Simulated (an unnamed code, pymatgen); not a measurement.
# Powder pattern of Mg7Ir

Space group P-6m2 (no. 187), a = 6.0875 Å, c = 4.8185 Å.

```csv
site,atom,x,y,z
1a,Ir,0,0,0
1d,Mg,1/3,2/3,1/2
3k,Mg,0.8447,0.6894,1/2
3j,Mg,0.9997,0.4999,0
```

A made-up structure: cell and coordinates come from a r2SCAN relaxation of a made-up starting structure.

Give the powder pattern for neutrons of λ = 1.909 Å (absorption by Ir left out), 2θ from 5° to 80° (all lines; no thermal factor).

```tsv
2θ (°)	d (Å)	I	hkl
20.862	5.2720	6.1	100
22.851	4.8185	1.1	001
31.134	3.5567	2.0	101
36.552	3.0438	1.4	110
42.459	2.6360	22.0	200
43.545	2.5733	1.7	111
46.680	2.4092	24.2	002
48.755	2.3126	100.0	201
51.646	2.1913	2.3	102
57.243	1.9926	0.4	210
60.699	1.8891	1.2	112
62.445	1.8414	5.0	211
64.923	1.7784	22.1	202
65.798	1.7573	0.8	300
70.641	1.6509	1.6	301
72.922	1.6062	0.1	003
76.814	1.5364	0.5	103
76.870	1.5355	0.5	212
77.685	1.5219	32.7	220
```

The strongest lines are 201 at 48.76°, 220 at 77.69° and 002 at 46.68°. Calculated with pymatgen: kinematic powder neutron diffraction, constant wavelength, bound coherent scattering lengths of natural elements, Lorentz factor 1/(sin² θ cos θ), nuclear scattering alone.

Intensity goes as |F|² × multiplicity × Lorentz factor, with F = Σ b exp(−B s²) × Σ exp 2πi(hx + ky + lz) over the elements, s = sin θ/λ (b in fm):

| hkl | s (Å⁻¹) | Ir: b·T × phase sum | Mg: b·T × phase sum | abs F | m | L | I |
| --- | --- | --- | --- | --- | --- | --- | --- |
| 201 | 0.216 | 10.60 × (1.00) | 5.38 × (4.97+3.41i) | 41.6 | 12 | 6.4 | 100.0 |
| 101 | 0.141 | 10.60 × (1.00) | 5.38 × (-1.25-0.14i) | 4.0 | 12 | 14.4 | 2.0 |
| 100 | 0.095 | 10.60 × (1.00) | 5.38 × (-0.75+0.13i) | 6.6 | 6 | 31.0 | 6.1 |

For 201, |F| is 86 % of what all atoms in phase would give; for 101 it is 8 %.

Measured cost of the runs behind these results (Mg7Ir), all on 4 threads of Intel Xeon Platinum 8488C (Sapphire Rapids), shared host:

| program | run | level | atoms | k-mesh | cutoff | wall time |
| --- | --- | --- | --- | --- | --- | --- |
| pymatgen | neutron powder pattern | – | – | – | – | 2.2 s |
| unnamed code | cell relaxation | r2SCAN | 8 | 5×5×6 | 500 eV | 33 s |

[Logs are printed without paths, hosts, clocks, repeated set-up lines and the standing remarks that a program may print on its own settings, such as how far it seeks lower states.]

[A formula made up here can match a known compound.]
